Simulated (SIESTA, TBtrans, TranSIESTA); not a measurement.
# BN in line between two Ru chains (relaxed at zero bias, lead layers held): electron transport, part 2 of 3

Aim: the current through BN in line between two Ru chains (relaxed at zero bias, lead layers held) as the bias grows, with the potential solved under bias. The current runs along the third cell vector; the first and last atoms are layers of the leads.

SIESTA 5.4.2, TranSIESTA 5.4.2 and TBtrans 5.4.2; PBE, numerical atomic orbitals (DZP), PseudoDojo norm-conserving files converted to PSML; Green functions with half-infinite leads (the session's first sound run).

So far, transmission at the Fermi level: step 5 (T(E) at 0 V, case first run) 0.906. Also open channels of the lead: step 5 6.00.

### 7. Transmission and current under bias, case first run, bias 0.3 V

This step: PBE, numerical atomic orbitals (DZP), PseudoDojo norm-conserving files converted to PSML; open system by non-equilibrium Green functions (TBtrans 5.4.2).

The transmission is formed anew from the Hamiltonian under bias, and the current is its integral weighted by the difference of the leads' Fermi functions.

The input, TBT.fdf:

```
TS.Voltage 0.3 eV
%block TBT.k
  1 0 0 0.0
  0 1 0 0.0
  0 0 1 0.0
%endblock TBT.k
%block TBT.Contour.line
  from -2.0125 eV to 2.0125 eV
  delta 0.025 eV
  method mid-rule
%endblock TBT.Contour.line
TBT.T.Bulk true
TBT.DOS.Gf true
TBT.T.Eig 3
TBT.Elecs.Eta 0.0001 eV
TBT.DOS.A true
TBT.Current.Orb true
%include DEV.fdf
```

Launch:

```
> OMP_NUM_THREADS=1 mpirun -n 4 tbtrans TBT.fdf > main.tbt0.3.out
```

Run time: 2.8 s. Hardware: 4 MPI ranks of Arm Neoverse V1, shared host; peak memory 0.19 GiB.

This step gave:

- transmission at the Fermi level: 0.9119
- current: 2.12e-5 A, both spins

One spin; bias 0.3 V. Table of transmission by energy, zero at the mean Fermi level:

```
energy (eV)  transmission
     -2.000         0.917
     -1.800         0.867
     -1.600         0.822
     -1.400         0.768
     -1.200         0.731
     -1.000         0.771
     -0.800         0.805
     -0.600         0.835
     -0.400         0.862
     -0.200         0.887
      0.000         0.912
      0.200         0.939
      0.400         0.971
      0.600          1.01
      0.800          1.06
      1.000          1.13
      1.200          1.22
      1.400          1.34
      1.600          1.43
      1.800          1.52
      1.900          1.56
      2.000        0.0402
```

The current is 21.2 μA for both spins, so I/V is 0.912 G0. TBtrans prints one spin, half of that. By hand: Landauer's sum over the window from -0.15 to 0.15 eV: T at five even points is 0.893, 0.902, 0.912, 0.921, 0.931, Simpson's rule gives a mean of 0.912, and I ≈ 77.48 µS × 0.912 × 0.3 V = 21.2 μA, with sharp Fermi edges.

### 8. Self-consistent junction under bias, case first run, bias 0.6 V

This step: PBE, numerical atomic orbitals (DZP), PseudoDojo norm-conserving files converted to PSML; open system by non-equilibrium Green functions (TranSIESTA 5.4.2).

The bias moves on to 0.6 V from the last converged density.

The input, DEV.fdf:

```
SystemLabel DEV
NumberOfAtoms 14
NumberOfSpecies 3
%block ChemicalSpeciesLabel
  1 44 Ru
  2 5 B
  3 7 N
%endblock ChemicalSpeciesLabel
LatticeConstant 1.0 Ang
%block LatticeVectors
  9.000000 0.000000 0.000000
  0.000000 9.000000 0.000000
  0.000000 0.000000 29.625000
%endblock LatticeVectors
AtomicCoordinatesFormat Ang
%block AtomicCoordinatesAndAtomicSpecies
  4.500000 4.500000 1.125000 1
  4.500000 4.500000 3.375000 1
  4.500000 4.500000 5.625000 1
  4.500000 4.500000 7.875000 1
  4.500000 4.500000 10.054979 1
  4.500000 4.500000 12.205525 1
  4.500000 4.500000 14.241594 2
  4.500000 4.500000 15.556855 3
  4.500000 4.500000 17.407377 1
  4.500000 4.500000 19.525904 1
  4.500000 4.500000 21.750000 1
  4.500000 4.500000 24.000000 1
  4.500000 4.500000 26.250000 1
  4.500000 4.500000 28.500000 1
%endblock AtomicCoordinatesAndAtomicSpecies
XC.Functional GGA
XC.Authors PBE
PAO.BasisSize DZP
PAO.EnergyShift 0.01 Ry
PAO.SplitNorm 0.15
Mesh.Cutoff 300 Ry
ElectronicTemperature 300 K
Spin non-polarized
MaxSCFIterations 120
SCF.MustConverge true
SCF.DM.Tolerance 0.002
SCF.H.Tolerance 0.03 eV
TS.SCF.DM.Tolerance 0.0001
TS.SCF.H.Tolerance 3.675e-04 Ry
SCF.Mixer.Method Pulay
SCF.Mixer.Weight 0.1
SCF.Mixer.History 4
WriteMullikenPop 1
%block kgrid.MonkhorstPack
  1 0 0 0.0
  0 1 0 0.0
  0 0 6 0.0
%endblock kgrid.MonkhorstPack
%block TS.Elecs
  Left
  Right
%endblock TS.Elecs
%block TS.Elec.Left
  HS ELEC.TSHS
  DM-init bulk
  chemical-potential Left
  semi-inf-direction -A3
  electrode-position 1
  bulk true
  Eta 0.0001 eV
  Out-of-core true
  tbt.Out-of-core false
%endblock TS.Elec.Left
%block TS.Elec.Right
  HS ELEC.TSHS
  DM-init bulk
  chemical-potential Right
  semi-inf-direction +A3
  electrode-position end -1
  bulk true
  Eta 0.0001 eV
  Out-of-core true
  tbt.Out-of-core false
%endblock TS.Elec.Right
%block TS.ChemPots
  Left
  Right
%endblock TS.ChemPots
%block TS.ChemPot.Left
  mu V/2
  contour.eq
    begin
      C-Left
      T-Left
    end
%endblock TS.ChemPot.Left
%block TS.Contour.C-Left
  part circle
  from -100.0 eV + V/2 to -10 kT + V/2
  points 40
  method g-legendre
%endblock TS.Contour.C-Left
%block TS.Contour.T-Left
  part tail
  from prev to inf
  points 10
  method g-fermi
%endblock TS.Contour.T-Left
%block TS.ChemPot.Right
  mu -V/2
  contour.eq
    begin
      C-Right
      T-Right
    end
%endblock TS.ChemPot.Right
%block TS.Contour.C-Right
  part circle
  from -100.0 eV - V/2 to -10 kT - V/2
  points 40
  method g-legendre
%endblock TS.Contour.C-Right
%block TS.Contour.T-Right
  part tail
  from prev to inf
  points 10
  method g-fermi
%endblock TS.Contour.T-Right
TS.Elecs.Neglect.Principal true
TS.Contours.Eq.Pole 2.5 eV
%block TS.Contours.nEq
  neq
%endblock TS.Contours.nEq
%block TS.Contour.nEq.neq
  part line
  from -|V|/2 - 5 kT to |V|/2 + 5 kT
  delta 0.02 eV
  method mid-rule
%endblock TS.Contour.nEq.neq
SaveElectrostaticPotential true
DM.UseSaveDM true
SolutionMethod transiesta
TS.Voltage 0.6 eV
TS.SCF.dQ.Converge false
TS.Contours.nEq.Eta 0.005 eV
```

Launch:

```
> OMP_NUM_THREADS=1 mpirun -n 4 siesta DEV.fdf > main.scf0.6.out
```

It took 43 s on 4 MPI ranks; peak memory 1.2 GiB.

Electrostatic, mean over the points within 1.5 Å of the atoms' projections. The potential energy less that at 0 V, bias 0.6 V by z:

z (Å), potential energy less that at 0 V, bias 0.6 V (eV) and a bar from the least value:
```
        0      0.300 #############################
        1      0.296 #############################
        2      0.292 #############################
        3      0.288 ############################
        4      0.285 ############################
        5      0.283 ############################
        6      0.285 ############################
        7      0.292 #############################
        8      0.304 #############################
        9      0.288 ############################
       10      0.301 #############################
       11      0.249 ###########################
       12      0.322 ##############################
       13      0.226 #########################
       14      0.068 ##################
       15     -0.100 ##########
       16     -0.113 #########
       17     -0.260 ##
       18     -0.294 
       19     -0.249 ###
       20     -0.274 #
       21     -0.303 
       22     -0.302 
       23     -0.292 #
       24     -0.286 #
       25     -0.286 #
       26     -0.288 #
       27     -0.292 #
       28     -0.295 
       29     -0.299
```

The open region is not held to a fixed charge; it ends 0.015 electron over neutrality, which is small.

### 9. Transmission and current under bias, case first run, bias 0.6 V

This step: PBE, numerical atomic orbitals (DZP), PseudoDojo norm-conserving files converted to PSML; open system by non-equilibrium Green functions (TBtrans 5.4.2).

TBT.fdf: that of step 7 with these lines changed.

```diff
@@ -1,2 +1,2 @@
-TS.Voltage 0.3 eV
+TS.Voltage 0.6 eV
 %block TBT.k
```

Launch:

```
> OMP_NUM_THREADS=1 mpirun -n 4 tbtrans TBT.fdf > main.tbt0.6.out
```

Elapsed: 2.8 s, on 4 MPI ranks; peak memory 0.19 GiB.

One spin; bias 0.6 V. Transmission against energy, zero at the mean Fermi level:

```csv
energy (eV),transmission
-2.000,0.867
-1.800,0.823
-1.600,0.759
-1.400,0.758
-1.200,0.754
-1.000,0.736
-0.800,0.785
-0.600,0.824
-0.400,0.857
-0.200,0.888
0.000,0.916
0.200,0.946
0.400,0.981
0.600,1.02
0.800,1.08
1.000,1.15
1.200,1.25
1.400,1.34
1.600,1.48
1.750,1.56
1.800,1.46
2.000,0.0377
```

The current is 42.6 μA for both spins, so I/V is 0.917 G0. TBtrans prints one spin, half of that.

### 10. The open system under bias, case first run, bias 0.9 V

This step: PBE, numerical atomic orbitals (DZP), PseudoDojo norm-conserving files converted to PSML; open system by non-equilibrium Green functions (TranSIESTA 5.4.2).

The bias moves on to 0.9 V from the last converged density.

DEV.fdf: that of step 8 with these lines changed.

```diff
@@ -138,3 +138,3 @@
 SolutionMethod transiesta
-TS.Voltage 0.6 eV
+TS.Voltage 0.9 eV
 TS.SCF.dQ.Converge false
```

Launch:

```
> OMP_NUM_THREADS=1 mpirun -n 4 siesta DEV.fdf > main.scf0.9.out
```

Wall time 35 s (4 MPI ranks); peak memory 1.2 GiB.

Electrostatic, mean over the points within 1.5 Å of the atoms' projections. The potential energy less that at 0 V, bias 0.9 V by z:

```
z (Å)  potential energy less that at 0 V, bias 0.9 V (eV)
    0                                               0.450
    1                                               0.444
    2                                               0.438
    3                                               0.432
    4                                               0.428
    5                                               0.425
    6                                               0.427
    7                                               0.438
    8                                               0.455
    9                                               0.428
   10                                               0.451
   11                                               0.373
   12                                               0.484
   13                                               0.337
   14                                              0.0998
   15                                              -0.154
   16                                              -0.172
   17                                              -0.392
   18                                              -0.442
   19                                              -0.370
   20                                              -0.409
   21                                              -0.453
   22                                              -0.452
   23                                              -0.436
   24                                              -0.429
   25                                              -0.429
   26                                              -0.432
   27                                              -0.437
   28                                              -0.443
   29                                              -0.449
```

The open region is not held to a fixed charge; it ends 0.015 electron over neutrality, which is small.

### 11. Transmission and current under bias, case first run, bias 0.9 V

This step: PBE, numerical atomic orbitals (DZP), PseudoDojo norm-conserving files converted to PSML; open system by non-equilibrium Green functions (TBtrans 5.4.2).

TBT.fdf: that of step 9 with these lines changed.

```diff
@@ -1,2 +1,2 @@
-TS.Voltage 0.6 eV
+TS.Voltage 0.9 eV
 %block TBT.k
```

Launch:

```
> OMP_NUM_THREADS=1 mpirun -n 4 tbtrans TBT.fdf > main.tbt0.9.out
```

The job ended after 2.8 s (4 MPI ranks; peak memory 0.2 GiB).

One spin; bias 0.9 V. Table of transmission by energy, zero at the mean Fermi level:

```csv
energy (eV),transmission
-2.000,0.819
-1.800,0.759
-1.600,0.738
-1.400,0.740
-1.200,0.745
-1.000,0.743
-0.800,0.752
-0.600,0.805
-0.400,0.848
-0.200,0.885
0.000,0.920
0.200,0.955
0.400,0.994
0.600,1.04
0.800,1.10
1.000,1.19
1.200,1.27
1.400,1.40
1.600,1.53
1.800,0.0587
2.000,0.0620
```

The current is 64.2 μA for both spins, so I/V is 0.920 G0. TBtrans prints one spin, half of that. By hand: Landauer's sum over the window from -0.45 to 0.45 eV: T at five even points is 0.838, 0.880, 0.920, 0.959, 1.00, Simpson's rule gives a mean of 0.920, and I ≈ 77.48 µS × 0.920 × 0.9 V = 64.2 μA, with sharp Fermi edges.

### 12. Transmission and current under bias, case first run, bias 1.2 V

The self-consistent run for this step, of the same form as before, is left out; it ended after 42 cycles with 0.015 electron out of balance.

TBT.fdf: that of step 11 with these lines changed.

```diff
@@ -1,2 +1,2 @@
-TS.Voltage 0.9 eV
+TS.Voltage 1.2 eV
 %block TBT.k
```

Launch:

```
> OMP_NUM_THREADS=1 mpirun -n 4 tbtrans TBT.fdf > main.tbt1.2.out
```

Run time: 2.8 s. Hardware: 4 MPI ranks; peak memory 0.2 GiB.

One spin; bias 1.2 V. The transmission by energy, zero at the mean Fermi level:

```
energy (eV)  transmission
     -2.000         0.768
     -1.900         0.726
     -1.800         0.719
     -1.700         0.715
     -1.600         0.714
     -1.500         0.715
     -1.400         0.717
     -1.300         0.721
     -1.200         0.726
     -1.100         0.732
     -1.000         0.737
     -0.900         0.740
     -0.800         0.734
     -0.700         0.739
     -0.600         0.776
     -0.500         0.805
     -0.400         0.832
     -0.300         0.856
     -0.200         0.878
     -0.100         0.900
      0.000         0.921
      0.100         0.942
      0.200         0.963
      0.300         0.985
      0.400          1.01
      0.500          1.04
      0.600          1.06
      0.700          1.10
      0.800          1.14
      0.900          1.19
      1.000          1.24
      1.100          1.27
      1.200          1.33
      1.300          1.40
      1.400          1.49
      1.450          1.52
      1.500          1.45
      1.600        0.0616
      1.700        0.0588
      1.800        0.0569
      1.900        0.0557
      2.000        0.0554
```

The current is 85.6 μA for both spins, so I/V is 0.921 G0. TBtrans prints one spin, half of that. By hand: Landauer's sum over the window from -0.6 to 0.6 eV: T at five even points is 0.776, 0.856, 0.921, 0.985, 1.06, Simpson's rule gives a mean of 0.921, and I ≈ 77.48 µS × 0.921 × 1.2 V = 85.6 μA, with sharp Fermi edges.

### 13. Current against voltage, case first run

This step: PBE, numerical atomic orbitals (DZP), PseudoDojo norm-conserving files converted to PSML; open system by non-equilibrium Green functions (SIESTA post-processed).

The currents of all voltages are gathered, beside the estimate that a fixed zero-bias T(E) would give.

Current through one cell, both spins against bias:

```
bias (V)  self-consistent (μA)  from the zero-bias transmission (μA)
   0.000                     0                                     0
   0.300                  21.2                                  21.1
   0.600                  42.6                                  42.2
   0.900                  64.2                                  63.4
   1.200                  85.6                                  84.7
```

### 14. Self-consistent junction under bias, case bias reversed, bias -0.3 V

This step: PBE, numerical atomic orbitals (DZP), PseudoDojo norm-conserving files converted to PSML; open system by non-equilibrium Green functions (TranSIESTA 5.4.2).

The bias is reversed, starting again from a zero-bias density: -0.3 V.

DEV.fdf: that of step 10 with these lines changed.

```diff
@@ -138,3 +138,3 @@
 SolutionMethod transiesta
-TS.Voltage 0.9 eV
+TS.Voltage -0.3 eV
 TS.SCF.dQ.Converge false
```

Launch:

```
> OMP_NUM_THREADS=1 mpirun -n 4 siesta DEV.fdf > reverse.scf-0.3.out
```

It took 41 s on 4 MPI ranks; peak memory 1.2 GiB.

Electrostatic, mean over the points within 1.5 Å of the atoms' projections. Table of potential energy less that at 0 V, bias -0.3 V by z:

```
z (Å)  potential energy less that at 0 V, bias -0.3 V (eV)
    0                                               -0.150
    1                                               -0.148
    2                                               -0.146
    3                                               -0.145
    4                                               -0.143
    5                                               -0.142
    6                                               -0.143
    7                                               -0.146
    8                                               -0.154
    9                                               -0.147
   10                                               -0.151
   11                                               -0.126
   12                                               -0.161
   13                                               -0.115
   14                                              -0.0351
   15                                               0.0501
   16                                               0.0578
   17                                                0.137
   18                                                0.153
   19                                                0.129
   20                                                0.140
   21                                                0.152
   22                                                0.153
   23                                                0.148
   24                                                0.145
   25                                                0.144
   26                                                0.145
   27                                                0.146
   28                                                0.148
   29                                                0.150
```

The open region is not held to a fixed charge; it ends 0.016 electron over neutrality, which is small.

### 15. Transmission and current under bias, case bias reversed, bias -0.3 V

This step: PBE, numerical atomic orbitals (DZP), PseudoDojo norm-conserving files converted to PSML; open system by non-equilibrium Green functions (TBtrans 5.4.2).

TBT.fdf: that of step 12 with these lines changed.

```diff
@@ -1,2 +1,2 @@
-TS.Voltage 1.2 eV
+TS.Voltage -0.3 eV
 %block TBT.k
```

Launch:

```
> OMP_NUM_THREADS=1 mpirun -n 4 tbtrans TBT.fdf > reverse.tbt-0.3.out
```

It took 2.8 s on 4 MPI ranks; peak memory 0.21 GiB.

One spin; bias -0.3 V. The transmission by energy, zero at the mean Fermi level:

| energy (eV) | transmission |
| --- | --- |
| -2.000 | 1.02 |
| -1.900 | 0.983 |
| -1.800 | 0.946 |
| -1.700 | 0.911 |
| -1.600 | 0.875 |
| -1.500 | 0.816 |
| -1.400 | 0.808 |
| -1.300 | 0.803 |
| -1.200 | 0.779 |
| -1.100 | 0.788 |
| -1.000 | 0.800 |
| -0.900 | 0.811 |
| -0.800 | 0.821 |
| -0.700 | 0.830 |
| -0.600 | 0.839 |
| -0.500 | 0.848 |
| -0.400 | 0.857 |
| -0.300 | 0.866 |
| -0.200 | 0.876 |
| -0.100 | 0.887 |
| 0.000 | 0.898 |
| 0.100 | 0.910 |
| 0.200 | 0.924 |
| 0.300 | 0.940 |
| 0.400 | 0.958 |
| 0.500 | 0.978 |
| 0.600 | 1.00 |
| 0.700 | 1.03 |
| 0.800 | 1.06 |
| 0.900 | 1.09 |
| 1.000 | 1.12 |
| 1.100 | 1.16 |
| 1.200 | 1.20 |
| 1.300 | 1.25 |
| 1.400 | 1.30 |
| 1.425 | 1.33 |
| 1.500 | 1.29 |
| 1.600 | 1.30 |
| 1.700 | 1.31 |
| 1.800 | 1.25 |
| 1.900 | 1.09 |
| 2.000 | 0.0394 |

The current is -20.9 μA for both spins, so I/V is 0.899 G0. TBtrans prints one spin, half of that. By hand: Landauer's sum over the window from -0.15 to 0.15 eV: T at five even points is 0.881, 0.890, 0.898, 0.907, 0.917, Simpson's rule gives a mean of 0.898, and I ≈ 77.48 µS × 0.898 × -0.3 V = -20.9 μA, with sharp Fermi edges.

### 16. Transmission and current under bias, case bias reversed, bias -0.6 V

The self-consistent run for this step, of the same form as before, is left out; it ended after 36 cycles with 0.016 electron out of balance.

TBT.fdf: that of step 15 with these lines changed.

```diff
@@ -1,2 +1,2 @@
-TS.Voltage -0.3 eV
+TS.Voltage -0.6 eV
 %block TBT.k
```

Launch:

```
> OMP_NUM_THREADS=1 mpirun -n 4 tbtrans TBT.fdf > reverse.tbt-0.6.out
```

Run time: 2.8 s. Hardware: 4 MPI ranks; peak memory 0.21 GiB.

One spin; bias -0.6 V. Transmission against energy, zero at the mean Fermi level:

```csv
energy (eV),transmission
-2.000,1.08
-1.900,1.03
-1.800,0.980
-1.700,0.927
-1.600,0.869
-1.500,0.856
-1.400,0.846
-1.300,0.838
-1.200,0.829
-1.100,0.814
-1.000,0.793
-0.900,0.807
-0.800,0.817
-0.700,0.825
-0.600,0.833
-0.500,0.841
-0.400,0.849
-0.300,0.858
-0.200,0.867
-0.100,0.878
0.000,0.889
0.100,0.903
0.200,0.918
0.300,0.935
0.400,0.954
0.500,0.977
0.600,1.00
0.700,1.03
0.800,1.06
0.900,1.09
1.000,1.13
1.100,1.17
1.200,1.21
1.275,1.27
1.300,1.21
1.400,1.22
1.500,1.23
1.600,1.20
1.700,1.11
1.800,0.777
1.900,0.0464
2.000,0.0399
```

The current is -41.5 μA for both spins, so I/V is 0.892 G0. TBtrans prints one spin, half of that.

[end of part 2 of 3]

[Logs are printed without paths, hosts, clocks, repeated set-up lines and the standing remarks that a program may print on its own settings, such as how far it seeks lower states.]

[Hosts, paths, dates, database ids (printed as entryN), source tags and the programs' standing remarks are cut or masked in the printed files.]
